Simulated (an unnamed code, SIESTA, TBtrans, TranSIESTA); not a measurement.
## Transport through 2 layers of hexagonal BN between Cu(111) leads, 3.35 Å off each face

A study of how the conductance of 2 layers of hexagonal BN between Cu(111) leads, 3.35 Å off each face changes with the level of theory. The current runs along the third cell vector; the first and last atoms are layers of the leads.

Method: PBE, numerical atomic orbitals (DZP), PseudoDojo norm-conserving files converted to PSML; other levels are named step by step, in the first sound run; inputs show where later runs differ, in SIESTA 5.4.2, TranSIESTA 5.4.2, TBtrans 5.4.2 and the unnamed code.

Most raw output is cut from this account.

In doubt: a PseudoDojo file used here is known to give poor structures and forces (steps 2, 3, 4, 6, 7, 8), which bears on pressures, cells, forces and phonons.

**1. Set-up**

The cell holds 16 atoms: 12 Cu, 2 B and 2 N. Its edges and angles: a = 2.574 Å, b = 2.574 Å, c = 33.147 Å, α = 90.0°, β = 90.0°, γ = 60.0°. Regions: left electrode layer, 3 atoms (3 Cu); scattering region, 10 atoms (6 Cu, 2 B and 2 N); right electrode layer, 3 atoms (3 Cu). The structure's axis is c.

As a file:

```xyz
16
Lattice="2.5739 0.0000 0.0000 1.2869 2.2290 0.0000 0.0000 0.0000 33.1471" Properties=species:S:1:pos:R:3 pbc="T T T"
Cu    0.0000    0.0000    1.0508
Cu    1.2869    0.7430    3.1523
Cu    2.5739    1.4860    5.2539
Cu    0.0000    0.0000    7.3554
Cu    1.2869    0.7430    9.4570
Cu    2.5739    1.4860   11.5586
B     2.5739    1.4860   14.9086
N     0.0000    0.0000   14.9086
B     0.0000    0.0000   18.2386
N     2.5739    1.4860   18.2386
Cu    0.0000    0.0000   21.5886
Cu    1.2869    0.7430   23.6901
Cu    2.5739    1.4860   25.7917
Cu    0.0000    0.0000   27.8932
Cu    1.2869    0.7430   29.9948
Cu    2.5739    1.4860   32.0963
```

**2. One principal layer of the lead**

The half-infinite leads enter through self-energies, which come from the Hamiltonian of one bulk principal layer. This run also gives the lead's Fermi level, to which the junction is matched.

ELEC.fdf reads:

```
SystemLabel ELEC
NumberOfAtoms 3
NumberOfSpecies 3
%block ChemicalSpeciesLabel
  1 29 Cu
  2 5 B
  3 7 N
%endblock ChemicalSpeciesLabel
LatticeConstant 1.0 Ang
%block LatticeVectors
  2.573869 0.000000 0.000000
  1.286934 2.229036 0.000000
  0.000000 0.000000 6.304665
%endblock LatticeVectors
AtomicCoordinatesFormat Ang
%block AtomicCoordinatesAndAtomicSpecies
  0.000000 0.000000 1.050777 1
  1.286934 0.743012 3.152332 1
  2.573869 1.486024 5.253887 1
%endblock AtomicCoordinatesAndAtomicSpecies
XC.Functional GGA
XC.Authors PBE
PAO.BasisSize DZP
PAO.EnergyShift 0.01 Ry
PAO.SplitNorm 0.15
Mesh.Cutoff 300 Ry
ElectronicTemperature 300 K
Spin non-polarized
MaxSCFIterations 200
SCF.MustConverge true
SCF.DM.Tolerance 0.0001
SCF.H.Tolerance 0.001 eV
SCF.Mixer.Method Pulay
SCF.Mixer.Weight 0.05
SCF.Mixer.History 10
WriteMullikenPop 1
%block kgrid.MonkhorstPack
  10 0 0 0.0
  0 10 0 0.0
  0 0 16 0.0
%endblock kgrid.MonkhorstPack
Diag.ParallelOverK true
TS.HS.Save true
TS.DE.Save true
```

Launch:

```console
$ OMP_NUM_THREADS=1 mpirun -n 4 siesta ELEC.fdf > dzp.lead.out
```

Numbers from this step:

```yaml
free_energy: -15474.9949 eV
fermi_energy: -1.013 eV
orbitals: 57
largest_coupling_past_the_next_principal_layer: 0 eV
```

SIESTA lists orbital radii in bohr. The longest on the lead's atoms, 6.29 bohr, is 3.33 Å, so two such orbitals overlap up to 6.66 Å; the nearest atoms of layers two apart are 8.54 Å apart. The projectors of the pseudopotentials let the Hamiltonian reach a little farther than the overlap.

A principal layer may touch only the next one. The stored Hamiltonian has no element past the next layer.

**3. The junction at zero bias, case PBE, DZP**

This step: PBE, numerical atomic orbitals (DZP), PseudoDojo norm-conserving files converted to PSML; open system by non-equilibrium Green functions (TranSIESTA 5.4.2).

The scattering region is made self-consistent with the leads attached; the density comes from a contour in the complex plane, and the charge is free to flow in or out.

DEV.fdf reads:

```
SystemLabel DEV
NumberOfAtoms 16
NumberOfSpecies 3
%block ChemicalSpeciesLabel
  1 29 Cu
  2 5 B
  3 7 N
%endblock ChemicalSpeciesLabel
LatticeConstant 1.0 Ang
%block LatticeVectors
  2.573869 0.000000 0.000000
  1.286934 2.229036 0.000000
  0.000000 0.000000 33.147105
%endblock LatticeVectors
AtomicCoordinatesFormat Ang
%block AtomicCoordinatesAndAtomicSpecies
  0.000000 0.000000 1.050777 1
  1.286934 0.743012 3.152332 1
  2.573869 1.486024 5.253887 1
  0.000000 0.000000 7.355442 1
  1.286934 0.743012 9.456997 1
  2.573869 1.486024 11.558552 1
  2.573869 1.486024 14.908552 2
  0.000000 0.000000 14.908552 3
  0.000000 0.000000 18.238552 2
  2.573869 1.486024 18.238552 3
  0.000000 0.000000 21.588552 1
  1.286934 0.743012 23.690107 1
  2.573869 1.486024 25.791662 1
  0.000000 0.000000 27.893217 1
  1.286934 0.743012 29.994772 1
  2.573869 1.486024 32.096327 1
%endblock AtomicCoordinatesAndAtomicSpecies
XC.Functional GGA
XC.Authors PBE
PAO.BasisSize DZP
PAO.EnergyShift 0.01 Ry
PAO.SplitNorm 0.15
Mesh.Cutoff 300 Ry
ElectronicTemperature 300 K
Spin non-polarized
MaxSCFIterations 200
SCF.MustConverge true
SCF.DM.Tolerance 0.002
SCF.H.Tolerance 0.03 eV
TS.SCF.DM.Tolerance 0.0001
TS.SCF.H.Tolerance 2.205e-04 Ry
SCF.Mixer.Method Pulay
SCF.Mixer.Weight 0.05
SCF.Mixer.History 10
WriteMullikenPop 1
%block kgrid.MonkhorstPack
  10 0 0 0.0
  0 10 0 0.0
  0 0 2 0.0
%endblock kgrid.MonkhorstPack
%block TS.Elecs
  Left
  Right
%endblock TS.Elecs
%block TS.Elec.Left
  HS ELEC.TSHS
  DM-init bulk
  chemical-potential Left
  semi-inf-direction -A3
  electrode-position 1
  bulk true
  Eta 0.0001 eV
  Out-of-core true
  tbt.Out-of-core false
%endblock TS.Elec.Left
%block TS.Elec.Right
  HS ELEC.TSHS
  DM-init bulk
  chemical-potential Right
  semi-inf-direction +A3
  electrode-position end -1
  bulk true
  Eta 0.0001 eV
  Out-of-core true
  tbt.Out-of-core false
%endblock TS.Elec.Right
%block TS.ChemPots
  Left
  Right
%endblock TS.ChemPots
%block TS.ChemPot.Left
  mu V/2
  contour.eq
    begin
      C-Left
      T-Left
    end
%endblock TS.ChemPot.Left
%block TS.Contour.C-Left
  part circle
  from -130.0 eV + V/2 to -10 kT + V/2
  points 40
  method g-legendre
%endblock TS.Contour.C-Left
%block TS.Contour.T-Left
  part tail
  from prev to inf
  points 10
  method g-fermi
%endblock TS.Contour.T-Left
%block TS.ChemPot.Right
  mu -V/2
  contour.eq
    begin
      C-Right
      T-Right
    end
%endblock TS.ChemPot.Right
%block TS.Contour.C-Right
  part circle
  from -130.0 eV - V/2 to -10 kT - V/2
  points 40
  method g-legendre
%endblock TS.Contour.C-Right
%block TS.Contour.T-Right
  part tail
  from prev to inf
  points 10
  method g-fermi
%endblock TS.Contour.T-Right
TS.Elecs.Neglect.Principal true
TS.Contours.Eq.Pole 2.5 eV
%block TS.Contours.nEq
  neq
%endblock TS.Contours.nEq
%block TS.Contour.nEq.neq
  part line
  from -|V|/2 - 5 kT to |V|/2 + 5 kT
  delta 0.02 eV
  method mid-rule
%endblock TS.Contour.nEq.neq
Diag.ParallelOverK true
SaveElectrostaticPotential true
DM.UseSaveDM true
SolutionMethod transiesta
TS.Voltage 0 eV
TS.SCF.dQ.Converge false
TS.Contours.nEq.Eta 0.005 eV
```

Launch:

```console
$ OMP_NUM_THREADS=1 mpirun -n 4 siesta DEV.fdf > dzp.scf0.out
```

Numbers from this step:

```
orbitals                         : 280
excess charge of the open region : -0.00506 e
```

The open region is not held to a fixed charge; it ends 0.0051 electron under neutrality, which is small.

**4. Transmission at zero bias, case PBE, DZP**

This step: PBE, numerical atomic orbitals (DZP), PseudoDojo norm-conserving files converted to PSML; open system by non-equilibrium Green functions (TBtrans 5.4.2).

With the Hamiltonian fixed, the transmission follows on an energy grid along the real axis; no further self-consistency is needed.

TBT.fdf reads:

```
TS.Voltage 0 eV
%block TBT.k
  20 0 0 0.0
  0 20 0 0.0
  0 0 1 0.0
%endblock TBT.k
%block TBT.Contour.line
  from -1.02 eV to 1.02 eV
  delta 0.04 eV
  method mid-rule
%endblock TBT.Contour.line
TBT.T.Bulk true
TBT.DOS.Gf true
TBT.T.Eig 0
TBT.Elecs.Eta 0.0001 eV
%include DEV.fdf
```

Launch:

```console
$ OMP_NUM_THREADS=1 mpirun -n 4 tbtrans TBT.fdf > dzp.tbt0.out
```

This step gave:

```yaml
transmission_at_the_fermi_level: 0.001468
open_channels_of_the_lead: 0.8022
conductance: 0.001465 G₀
conductance_per_area: 1.98e12 S/m²
```

One spin. The transmission by energy, zero at the Fermi level:

| energy (eV) | transmission |
| --- | --- |
| -1.000 | 0.00115 |
| -0.960 | 0.00116 |
| -0.880 | 0.00118 |
| -0.840 | 0.00119 |
| -0.800 | 0.00121 |
| -0.720 | 0.00124 |
| -0.680 | 0.00124 |
| -0.640 | 0.00125 |
| -0.560 | 0.00123 |
| -0.520 | 0.00125 |
| -0.440 | 0.00129 |
| -0.400 | 0.00132 |
| -0.360 | 0.00135 |
| -0.280 | 0.00141 |
| -0.240 | 0.00144 |
| -0.200 | 0.00146 |
| -0.120 | 0.00148 |
| -0.080 | 0.00145 |
| -0.040 | 0.00144 |
| 0.000 | 0.00147 |
| 0.040 | 0.00149 |
| 0.080 | 0.00149 |
| 0.120 | 0.00143 |
| 0.200 | 0.00147 |
| 0.240 | 0.00152 |
| 0.280 | 0.00158 |
| 0.360 | 0.00172 |
| 0.400 | 0.00179 |
| 0.440 | 0.00187 |
| 0.520 | 0.00202 |
| 0.560 | 0.00205 |
| 0.640 | 0.00150 |
| 0.680 | 0.00157 |
| 0.720 | 0.00201 |
| 0.800 | 0.00182 |
| 0.840 | 0.00191 |
| 0.880 | 0.00194 |
| 0.960 | 0.00167 |
| 1.000 | 0.00177 |

At the mean Fermi level; k in fractions of b1, b2. Transmission by k, the first 40 of 202 rows:

| k1 | k2 | weight | t |
| --- | --- | --- | --- |
| -0.45 | -5.52e-17 | 0.005 | 3.34e-4 |
| -0.4 | -3.17e-17 | 0.005 | 3.12e-4 |
| -0.35 | -4.54e-17 | 0.005 | 5.27e-4 |
| -0.3 | -2.37e-17 | 0.005 | 0.001045 |
| -0.25 | -2.07e-17 | 0.005 | 0.002001 |
| -0.2 | -1.58e-17 | 0.005 | 0.00386 |
| -0.15 | -1.19e-17 | 0.005 | 0.007903 |
| -0.1 | -7.91e-18 | 0.005 | 0.01359 |
| -0.05 | -3.96e-18 | 0.005 | 1.91e-9 |
| 0 | 0 | 0.0025 | 7.18e-11 |
| 0.5 | 4.14e-17 | 0.0025 | 6.04e-5 |
| -0.45 | 0.05 | 0.005 | 9.89e-5 |
| -0.4 | 0.05 | 0.005 | 3.21e-4 |
| -0.35 | 0.05 | 0.005 | 3.74e-4 |
| -0.3 | 0.05 | 0.005 | 7.27e-4 |
| -0.25 | 0.05 | 0.005 | 0.0014 |
| -0.2 | 0.05 | 0.005 | 0.002632 |
| -0.15 | 0.05 | 0.005 | 0.005057 |
| -0.1 | 0.05 | 0.005 | 0.01041 |
| -0.05 | 0.05 | 0.005 | 4.56e-8 |
| 0 | 0.05 | 0.005 | 1.91e-9 |
| 0.05 | 0.05 | 0.005 | 1.91e-9 |
| 0.1 | 0.05 | 0.005 | 4.56e-8 |
| 0.15 | 0.05 | 0.005 | 0.01041 |
| 0.2 | 0.05 | 0.005 | 0.005057 |
| 0.25 | 0.05 | 0.005 | 0.002632 |
| 0.3 | 0.05 | 0.005 | 0.0014 |
| 0.35 | 0.05 | 0.005 | 7.27e-4 |
| 0.4 | 0.05 | 0.005 | 3.74e-4 |
| 0.45 | 0.05 | 0.005 | 3.21e-4 |
| 0.5 | 0.05 | 0.005 | 9.88e-5 |
| -0.45 | 0.1 | 0.005 | 3.91e-6 |
| -0.4 | 0.1 | 0.005 | 1.54e-4 |
| -0.35 | 0.1 | 0.005 | 2.77e-4 |
| -0.3 | 0.1 | 0.005 | 4.78e-4 |
| -0.25 | 0.1 | 0.005 | 9.27e-4 |
| -0.2 | 0.1 | 0.005 | 0.001701 |
| -0.15 | 0.1 | 0.005 | 0.003056 |
| -0.1 | 0.1 | 0.005 | 0.005576 |
| -0.05 | 0.1 | 0.005 | 0.01041 |

Mulliken DOS an atom, one spin over height of the atomic layer and energy from the Fermi level.

Ten even steps from '0' (0.002 states/eV) to '9' (0.339 states/eV), each cell a mean:
```
33400433
34400443
44400444
77900977
43400434
33400433
32400423
23400432
33400433
33400433
34400443
44500544
55500555
65400456
43400434
33400433
33400433
33400433
44500544
66500566
75500557
44400444
```
Columns: height of the atomic layer (Å) from 7.36 to 25.8 (not evenly spaced); rows upwards: energy from the Fermi level (eV) from -1 to 1.

One spin. The open channels of the lead by energy, zero at the Fermi level:

| energy (eV) | open channels of the lead |
| --- | --- |
| -1.000 | 0.617 |
| -0.920 | 0.652 |
| -0.880 | 0.682 |
| -0.800 | 0.682 |
| -0.720 | 0.712 |
| -0.640 | 0.712 |
| -0.600 | 0.712 |
| -0.520 | 0.697 |
| -0.440 | 0.727 |
| -0.360 | 0.727 |
| -0.320 | 0.757 |
| -0.240 | 0.802 |
| -0.160 | 0.802 |
| -0.120 | 0.802 |
| -0.040 | 0.802 |
| 0.000 | 0.802 |
| 0.040 | 0.802 |
| 0.120 | 0.802 |
| 0.160 | 0.787 |
| 0.240 | 0.787 |
| 0.320 | 0.787 |
| 0.360 | 0.787 |
| 0.440 | 0.817 |
| 0.520 | 0.817 |
| 0.600 | 0.877 |
| 0.640 | 0.847 |
| 0.720 | 0.847 |
| 0.800 | 0.847 |
| 0.880 | 0.847 |
| 0.920 | 0.847 |
| 1.000 | 0.832 |

One spin; device region. The density of states, device by energy, zero at the Fermi level; read off at these points:

| energy (eV) | density of states, device (states/eV) |
| --- | --- |
| -1.000 | 0.890 |
| -0.920 | 1.02 |
| -0.880 | 1.22 |
| -0.840 | 1.59 |
| -0.800 | 1.38 |
| -0.720 | 1.02 |
| -0.640 | 0.882 |
| -0.600 | 0.843 |
| -0.520 | 0.785 |
| -0.440 | 0.796 |
| -0.360 | 0.786 |
| -0.320 | 0.854 |
| -0.240 | 1.15 |
| -0.200 | 1.21 |
| -0.160 | 1.18 |
| -0.120 | 1.11 |
| -0.040 | 0.974 |
| 0.000 | 0.926 |
| 0.040 | 0.884 |
| 0.120 | 0.819 |
| 0.160 | 0.789 |
| 0.240 | 0.752 |
| 0.320 | 0.725 |
| 0.360 | 0.718 |
| 0.440 | 0.746 |
| 0.520 | 0.768 |
| 0.600 | 0.933 |
| 0.640 | 0.998 |
| 0.720 | 2.64 |
| 0.800 | 0.969 |
| 0.880 | 0.893 |
| 0.920 | 0.858 |
| 1.000 | 0.804 |

The conductance is 0.00147 G0. By hand: With G0 = 2e²/h = 77.48 µS, G = 0.00147 × 77.48 µS = 0.114 µS, a resistance of 8.81 MΩ a cell. Per area that is a resistance of 0.505 Ω µm². The largest transmission lies at k = (-0.10, -0.00), 0.014.

**5. The same cell by plane waves**

This step: PBE, plane waves with PAW; transmission by layers (unnamed code).

Plane waves have no basis tied to the atoms, so this run checks the orbital bases from outside. It uses PAW potentials and a periodic cell whose end atoms stand for the leads. Level: PBE, plane waves with PAW; transmission by layers.

input.yaml reads:

```yaml
crystal:
  lattice:
    - [2.5738686835, 0.0, 0.0]
    - [1.2869343418, 2.2290356659, 0.0]
    - [0.0, 0.0, 33.1471047784]
  atoms:
    - { symbol: Cu, position: [0.0, 0.0, 0.0317004305] }
    - { symbol: Cu, position: [0.333333333, 0.333333333, 0.0951012914] }
    - { symbol: Cu, position: [0.666666667, 0.666666667, 0.1585021523] }
    - { symbol: Cu, position: [0.0, 0.0, 0.2219030132] }
    - { symbol: Cu, position: [0.333333333, 0.333333333, 0.2853038741] }
    - { symbol: Cu, position: [0.666666667, 0.666666667, 0.348704735] }
    - { symbol: B, position: [0.666666667, 0.666666667, 0.4497693687] }
    - { symbol: "N", position: [0.0, 0.0, 0.4497693687] }
    - { symbol: B, position: [0.0, 0.0, 0.5502306313] }
    - { symbol: "N", position: [0.666666667, 0.666666667, 0.5502306313] }
    - { symbol: Cu, position: [0.0, 0.0, 0.651295265] }
    - { symbol: Cu, position: [0.333333333, 0.333333333, 0.7146961259] }
    - { symbol: Cu, position: [0.666666667, 0.666666667, 0.7780969868] }
    - { symbol: Cu, position: [0.0, 0.0, 0.8414978477] }
    - { symbol: Cu, position: [0.333333333, 0.333333333, 0.9048987086] }
    - { symbol: Cu, position: [0.666666667, 0.666666667, 0.9682995695] }
kpoints:
  mp_grid: { grid: [10, 10, 1] }
hamiltonian:
  xc: pbe
scf:
  occupations: { method: fermi_dirac, width: 0.05 }
output:
  transmission: { leads: [[0, 3]], e_range: [-1.0, 1.0], de: 0.04, kmesh: [20, 20] }
  write_potential: true
  write_density: true
  volumetric_format: npy
```

Launch:

```console
$ dft run input.yaml --threads 4 --pin off --max-ram 7168MiB --backend cpu --events-out ev --progress --plain --runs-dir out
```

Elapsed: 64 s, on 4 threads; peak memory 0.95 GiB; 4 min of CPU time.

This step gave:

| Property | Result |
| --- | --- |
| free energy | -80585.7519 eV |
| transmission at the Fermi level | 0.001156 |

One spin. Transmission against energy, zero at the Fermi level:

| energy (eV) | transmission |
| --- | --- |
| -1.000 | 9.8e-4 |
| -0.960 | 9.9e-4 |
| -0.880 | 9.8e-4 |
| -0.840 | 0.00101 |
| -0.800 | 0.00100 |
| -0.720 | 0.00102 |
| -0.680 | 0.00103 |
| -0.640 | 0.00102 |
| -0.560 | 0.00101 |
| -0.520 | 1.0e-3 |
| -0.440 | 0.00104 |
| -0.400 | 0.00106 |
| -0.360 | 0.00108 |
| -0.280 | 0.00113 |
| -0.240 | 0.00115 |
| -0.200 | 0.00118 |
| -0.120 | 0.00120 |
| -0.080 | 0.00118 |
| -0.040 | 0.00112 |
| 0.000 | 0.00116 |
| 0.040 | 0.00118 |
| 0.080 | 0.00118 |
| 0.120 | 0.00114 |
| 0.200 | 0.00113 |
| 0.240 | 0.00117 |
| 0.280 | 0.00120 |
| 0.360 | 0.00132 |
| 0.400 | 0.00139 |
| 0.440 | 0.00145 |
| 0.520 | 0.00159 |
| 0.560 | 0.00163 |
| 0.640 | 0.00127 |
| 0.680 | 0.00118 |
| 0.720 | 0.00124 |
| 0.800 | 0.00139 |
| 0.840 | 0.00146 |
| 0.880 | 0.00151 |
| 0.960 | 0.00124 |
| 1.000 | 0.00132 |

One spin. Open channels of the lead against energy, zero at the Fermi level:

| energy (eV) | open channels of the lead |
| --- | --- |
| -1.000 | 0.618 |
| -0.920 | 0.652 |
| -0.800 | 0.682 |
| -0.720 | 0.713 |
| -0.600 | 0.713 |
| -0.520 | 0.698 |
| -0.440 | 0.728 |
| -0.320 | 0.757 |
| -0.240 | 0.802 |
| -0.160 | 0.802 |
| -0.040 | 0.787 |
| 0.000 | 0.802 |
| 0.040 | 0.802 |
| 0.160 | 0.787 |
| 0.240 | 0.787 |
| 0.320 | 0.787 |
| 0.440 | 0.818 |
| 0.520 | 0.818 |
| 0.600 | 0.877 |
| 0.720 | 0.848 |
| 0.800 | 0.848 |
| 0.920 | 0.848 |
| 1.000 | 0.833 |

The transmission at the Fermi level is 0.00116.

**6. The junction at zero bias, case basis TZP**

This step: PBE, numerical atomic orbitals (TZP), PseudoDojo norm-conserving files converted to PSML; open system by non-equilibrium Green functions (TranSIESTA 5.4.2).

Changed here: basis TZP. A smaller basis is cheaper as a rule and a larger one more complete; the conductance shows what that is worth. The electrode was run again at this level first.

DEV.fdf: that of step 3 with these lines changed.

```diff
@@ -35,3 +35,3 @@
 XC.Authors PBE
-PAO.BasisSize DZP
+PAO.BasisSize TZP
 PAO.EnergyShift 0.01 Ry
@@ -68,3 +68,3 @@
   Eta 0.0001 eV
-  Out-of-core true
+  Out-of-core false
   tbt.Out-of-core false
@@ -79,3 +79,3 @@
   Eta 0.0001 eV
-  Out-of-core true
+  Out-of-core false
   tbt.Out-of-core false
```

Launch:

```console
$ OMP_NUM_THREADS=1 mpirun -n 4 siesta DEV.fdf > tzp.scf0.out
```

The open region is not held to a fixed charge; it ends 0.0043 electron under neutrality, which is small.

**7. Transmission at zero bias, case basis TZP**

This step: PBE, numerical atomic orbitals (TZP), PseudoDojo norm-conserving files converted to PSML; open system by non-equilibrium Green functions (TBtrans 5.4.2).

TBT.fdf is that of step 4.

Launch:

```console
$ OMP_NUM_THREADS=1 mpirun -n 4 tbtrans TBT.fdf > tzp.tbt0.out
```

One spin. Transmission against energy, zero at the Fermi level:

energy (eV), transmission and a bar from the least value:
```
   -1.000    0.00106 
   -0.920    0.00107 
   -0.880    0.00108 #
   -0.800    0.00111 ##
   -0.720    0.00114 ###
   -0.640    0.00115 ###
   -0.600    0.00114 ###
   -0.520    0.00113 ###
   -0.440    0.00118 ####
   -0.360    0.00123 ######
   -0.320    0.00126 #######
   -0.240    0.00131 #########
   -0.160    0.00136 ###########
   -0.120    0.00137 ###########
   -0.040    0.00130 #########
    0.000    0.00133 ##########
    0.040    0.00136 ###########
    0.120    0.00133 ##########
    0.160    0.00127 ########
    0.240    0.00137 ###########
    0.320    0.00148 ###############
    0.360    0.00155 #################
    0.440    0.00169 #######################
    0.520    0.00185 ############################
    0.560    0.00190 ##############################
    0.600    0.00186 #############################
    0.640    0.00151 ################
    0.720    0.00147 ###############
    0.800    0.00166 ######################
    0.880    0.00177 ##########################
    0.920    0.00168 ######################
    1.000    0.00158 ###################
```

The conductance is 0.00134 G0, 8.9 % under that of the case PBE, DZP. Per area that is a resistance of 0.554 Ω µm².

**8. The junction at zero bias, case two zetas on s and p semicore shells**

This step: PBE, numerical atomic orbitals (DZP), PseudoDojo norm-conserving files converted to PSML; open system by non-equilibrium Green functions (TranSIESTA 5.4.2).

Changed here: two zetas on s and p semicore shells. A second zeta on the semicore shells lowers the energy and can shift d bands. The electrode was run again at this level first.

DEV.fdf: that of step 6 with these lines changed.

```diff
@@ -35,3 +35,3 @@
 XC.Authors PBE
-PAO.BasisSize TZP
+PAO.BasisSize DZP
 PAO.EnergyShift 0.01 Ry
@@ -51,2 +51,13 @@
 WriteMullikenPop 1
+%block PAO.Basis
+Cu 4
+  n=3 0 2
+    0.0 0.0
+  n=4 0 2 P 1
+    0.0 0.0
+  n=3 1 2
+    0.0 0.0
+  n=3 2 2
+    0.0 0.0
+%endblock PAO.Basis
 %block kgrid.MonkhorstPack
@@ -68,3 +79,3 @@
   Eta 0.0001 eV
-  Out-of-core false
+  Out-of-core true
   tbt.Out-of-core false
@@ -79,3 +90,3 @@
   Eta 0.0001 eV
-  Out-of-core false
+  Out-of-core true
   tbt.Out-of-core false
```

Launch:

```console
$ OMP_NUM_THREADS=1 mpirun -n 4 siesta DEV.fdf > semicore.scf0.out
```

The open region is not held to a fixed charge; it ends 0.0044 electron under neutrality, which is small.

[end of part 1 of 2]

[Logs are printed without paths, hosts, clocks, repeated set-up lines and the standing remarks that a program may print on its own settings, such as how far it seeks lower states.]

[Hosts, paths, dates, database ids (printed as entryN), source tags and the programs' standing remarks are cut or masked in the printed files.]
